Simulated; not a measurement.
# Li2Te2Pt (built on the sites of a database entry of Rb2Te2Pt), mode at Γ of 47.4i cm⁻¹, pattern of space group no. 44: energy from the parent against largest atomic shift, fitted and tested on a withheld row

System: Li2Te2Pt (built on the sites of a database entry of Rb2Te2Pt), mode at Γ of 47.4i cm⁻¹, pattern of space group no. 44, 2 Li, 2 Te and 1 Pt in the cell. Cell as run: a = 5.878, b = 5.878, c = 5.878 Å, angles 142.2, 103.0, 89.1°, 5 atoms. From the study “Li2Te2Pt (built on the sites of a database entry of Rb2Te2Pt): a soft mode frozen in”.

Method: DFT PBEsol, scalar-relativistic, plane waves, PAW. Settings shared by all rows: cutoff 420 eV, Methfessel-Paxton occupations, smearing width 0.2 eV. How so shallow a well moves with the k mesh was not tested. Each path keeps the symmetry of its pattern, so a lower phase may lie along a pattern not tried. Spin-orbit coupling is left out, which can matter for the heavy elements here. The starting cell was built on a prototype and not taken from a measurement, so the phase need not exist.

Computed values, one withheld:

```
largest atomic shift (Å)  energy from the parent (meV/atom)
                       0                              0.000
                    0.04                                  ?
                    0.08                             -0.074
                    0.14                             -0.214
                    0.22                             -0.460
                    0.32                             -0.705
                    0.45                             -0.473
                     0.6                              1.476
```

Q: What energy from the parent should the row at largest atomic shift = 0.04 Å hold? Fit a suitable law to the other rows.

**Law.** Measured from the parent, where it is zero, the energy is expanded in even powers of the amplitude, as for a mode whose two signs are alike. In symbols, E = c2 u² + c4 u⁴ + c6 u⁶, with energy from the parent in meV/atom.

**Fit.** Least squares on 6 rows gives c2 = -11.9178, c4 = 50.9551 and c6 = -17.9483.

```csv
largest atomic shift (Å),computed,fit,computed − fit
0.08,-0.074,-0.0742,0.0002
0.14,-0.214,-0.2141,0.0001
0.22,-0.460,-0.4595,-0.0005
0.32,-0.705,-0.7054,0.0004
0.45,-0.473,-0.4729,-0.0001
0.6,1.476,1.4760,0.0000
```

The quadratic term is negative, so the parent is unstable along this mode; the fit's minimum lies at u = 0.354 Å, 0.729 meV/atom down.

**Prediction.** At largest atomic shift = 0.04 Å the law predicts -0.0189 meV/atom. The computed value is -0.019 meV/atom, within one unit of its last digit of the prediction. The row lies between zero, where the law vanishes, and the first fitted row, so this is an interpolation. The miss is of the size of the rounding of the printed values.

Measured cost of this study's runs, whether or not they are used above (PBEsol, Li2Te2Pt, 5 atoms, cutoff 420 eV), all on 8 threads of Arm Neoverse V2, shared host:

| run | k-mesh | runs | wall time |
| --- | --- | --- | --- |
| SCF | 6×6×6 | 1 | 1.1 s |
| cell relaxation | 8×8×8 | 1 | 21 s |
| cell relaxation | 10×10×10 | 1 | 17 s |
| cell relaxation | 12×12×12 | 1 | 40 s |
| DFPT phonons | 12×12×12 | 1 | 4.2 min |
| SCF | 12×12×12 | 8 | 6.9 to 12 s each |

[Logs are printed without paths, hosts, clocks, repeated set-up lines and the standing remarks that a program may print on its own settings, such as how far it seeks lower states.]

[Hosts, paths, dates, database ids (printed as entryN), source tags and the programs' standing remarks are cut or masked in the printed files.]
